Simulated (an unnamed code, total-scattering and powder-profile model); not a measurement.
**A powder scan of Ti2ZnSi2**

Simulated profile: kinematic lines, pseudo-Voigt shape with a Gaussian part from the instrument and a Lorentzian part 0.9λ/(D cos θ) + 4ε tan θ from the sample; no absorption or asymmetry.

Set-up: Mo Kα1+Kα2 X-rays, λ = 0.709319 Å (Kα1); 2° to 45° in steps of 0.02°; instrument width H² = U tan²θ + V tan θ + W with U = 0.0128, V = -0.00721, W = 0.00827 deg²; strongest peak 100000 counts, Poisson noise, background 2 % of it at low angle. The phase is pure Ti2ZnSi2. A made-up structure: cell and coordinates come from a PBE relaxation of a made-up starting structure. Peaks picked from the smoothed scan:

| 2θ (°) | height | FWHM (°) |
| --- | --- | --- |
| 7.845 | 1.5 | 0.129 |
| 10.537 | 6.4 | 0.142 |
| 13.836 | 2.8 | 0.158 |
| 15.316 | 35.1 | 0.159 |
| 15.717 | 13.6 | 0.033 |
| 15.914 | 100.0 | 0.172 |
| 19.601 | 41.5 | 0.188 |
| 20.980 | 7.4 | 0.200 |
| 21.998 | 18.7 | 0.130 |
| 22.126 | 10.0 | 0.039 |
| 24.961 | 15.5 | 0.120 |
| 25.194 | 10.7 | 0.141 |
| 25.362 | 4.9 | 0.052 |
| 27.494 | 9.8 | 0.090 |
| 27.663 | 5.4 | 0.071 |
| 27.854 | 13.3 | 0.114 |
| 28.025 | 6.7 | 0.066 |
| 29.401 | 2.2 | 0.074 |
| 29.625 | 14.6 | 0.116 |
| 29.809 | 7.3 | 0.076 |
| 30.900 | 1.0 | 0.095 |
| 31.710 | 3.6 | 0.091 |
| 31.926 | 5.1 | 0.092 |
| 32.236 | 19.8 | 0.137 |
| 32.435 | 10.0 | 0.072 |
| 35.129 | 2.5 | 0.098 |
| 35.350 | 1.3 | 0.088 |
| 35.581 | 1.9 | 0.079 |
| 35.778 | 4.3 | 0.117 |
| 35.992 | 2.0 | 0.083 |
| 37.554 | 7.3 | 0.113 |
| 37.768 | 6.2 | 0.105 |
| 37.983 | 1.8 | 0.073 |
| 39.539 | 4.5 | 0.100 |
| 39.795 | 5.5 | 0.114 |
| 40.051 | 1.7 | 0.093 |
| 41.114 | 3.9 | 0.119 |
| 41.373 | 2.0 | 0.092 |
| 42.457 | 4.7 | 0.097 |
| 42.714 | 6.2 | 0.123 |
| 43.113 | 4.0 | 0.109 |
| 43.380 | 1.6 | 0.101 |
| 44.738 | 3.9 | 0.106 |

Picked widths are read at half the prominence, so those of peaks with close neighbours or at the end of the range are artefacts. Some picked peaks are Kα2 partners.

Q: What cell do the peaks give, and how far can it be trusted?

On tetragonal axes (1/d² = (h² + k²)/a² + l²/c²) the peaks free of neighbours at other d are 10.537° = 101, 13.836° = 110, 15.316° = 103, 19.601° = 200, 20.980° = 114, 44.738° = 420. Least squares on the picked positions gives a = 4.1672 Å, c = 10.3812 Å, r.m.s. 0.0075° in 2θ. The other picked peaks are weak, overlap or lie at the end of the range, and are left out of the fit. Where Kα1 and Kα2 aren't resolved the maximum lies above the Kα1 position, which biases the cell low.

The simulation used a = 4.1677 Å, c = 10.3851 Å in I4/mmm, with crystallites of 100 nm; 41 lines above 0.2 % of the strongest lie in the range and 43 maxima were picked. The fitted edges miss the true ones by up to 0.0039 Å.

All indices obey h+k+l=2n, so the lattice is body-centred (I). The space group sets no further condition on zones or rows. Absences alone leave I4, I-4, I4/m, I422, I4mm, I-4m2, I-42m and I4/mmm; intensities must choose among them.

Run time: 35 s on 4 threads of Arm Neoverse V1, shared host (unnamed code, cell relaxation, PBE, Ti2ZnSi2, 5 atoms, k-mesh 10×10×10, cutoff 420 eV).

[A formula made up here can match a known compound.]
